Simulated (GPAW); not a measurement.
SnS (puckered monolayer (GeS type)), treated twice.

The cell holds 4 atoms: 2 Sn and 2 S. Its edges and angles: a = 4.024 Å, b = 3.977 Å, c = 13.400 Å, α = 90.0°, β = 90.0°, γ = 90.0°. Vacuum lies along c.

```xyz
4
Lattice="4.0238 0.0000 0.0000 0.0000 3.9775 0.0000 0.0000 0.0000 13.4000" Properties=species:S:1:pos:R:3
Sn    0.2758    0.0000    8.1564
S     2.1385    1.9887    7.7783
Sn    2.2877    1.9887    5.2436
S     0.1265    0.0000    5.6217
```

The structure was relaxed with LDA. The runs that relaxed it are not among those shown.

The first (GPAW, one-shot HSE06 on LDA, PAW, 8×8×1 mesh, static) moved the gap on the mesh from 1.17 eV to 1.85 eV.

What gap does the second give (GPAW, one-shot PBE0 on LDA, PAW, 8×8×1 mesh, static)?

2.49 eV, that is +0.64 eV from the first. A hybrid holds a fixed share of exchange, and no screening is computed.

Wall times in the study that this comes from, which may hold more runs than are used here (GPAW, SnS, 4 atoms, k-mesh 8×8×1, cutoff 450 eV), all on 16 MPI ranks of Arm Neoverse V2, shared host:

| run | level | wall time |
| --- | --- | --- |
| SCF | LDA | 7.4 s |
| hybrid levels | HSE06 on LDA | 4.3 s |
| hybrid levels | PBE0 on LDA | 4.5 s |

Each time is that of one step. Some steps read the files of earlier runs, which need not all be listed here.

[Paths, hosts, dates, memory and timing lines, banners, echoed tables and standing remarks are left out of the program output.]

[Logs are printed without paths, hosts, clocks, repeated set-up lines and the standing remarks that a program may print on its own settings, such as how far it seeks lower states.]

[Runs of the session that timed out or met a known fault of the program may be left out.]

[Hosts, paths, dates, database ids (printed as entryN), source tags and the programs' standing remarks are cut or masked in the printed files.]
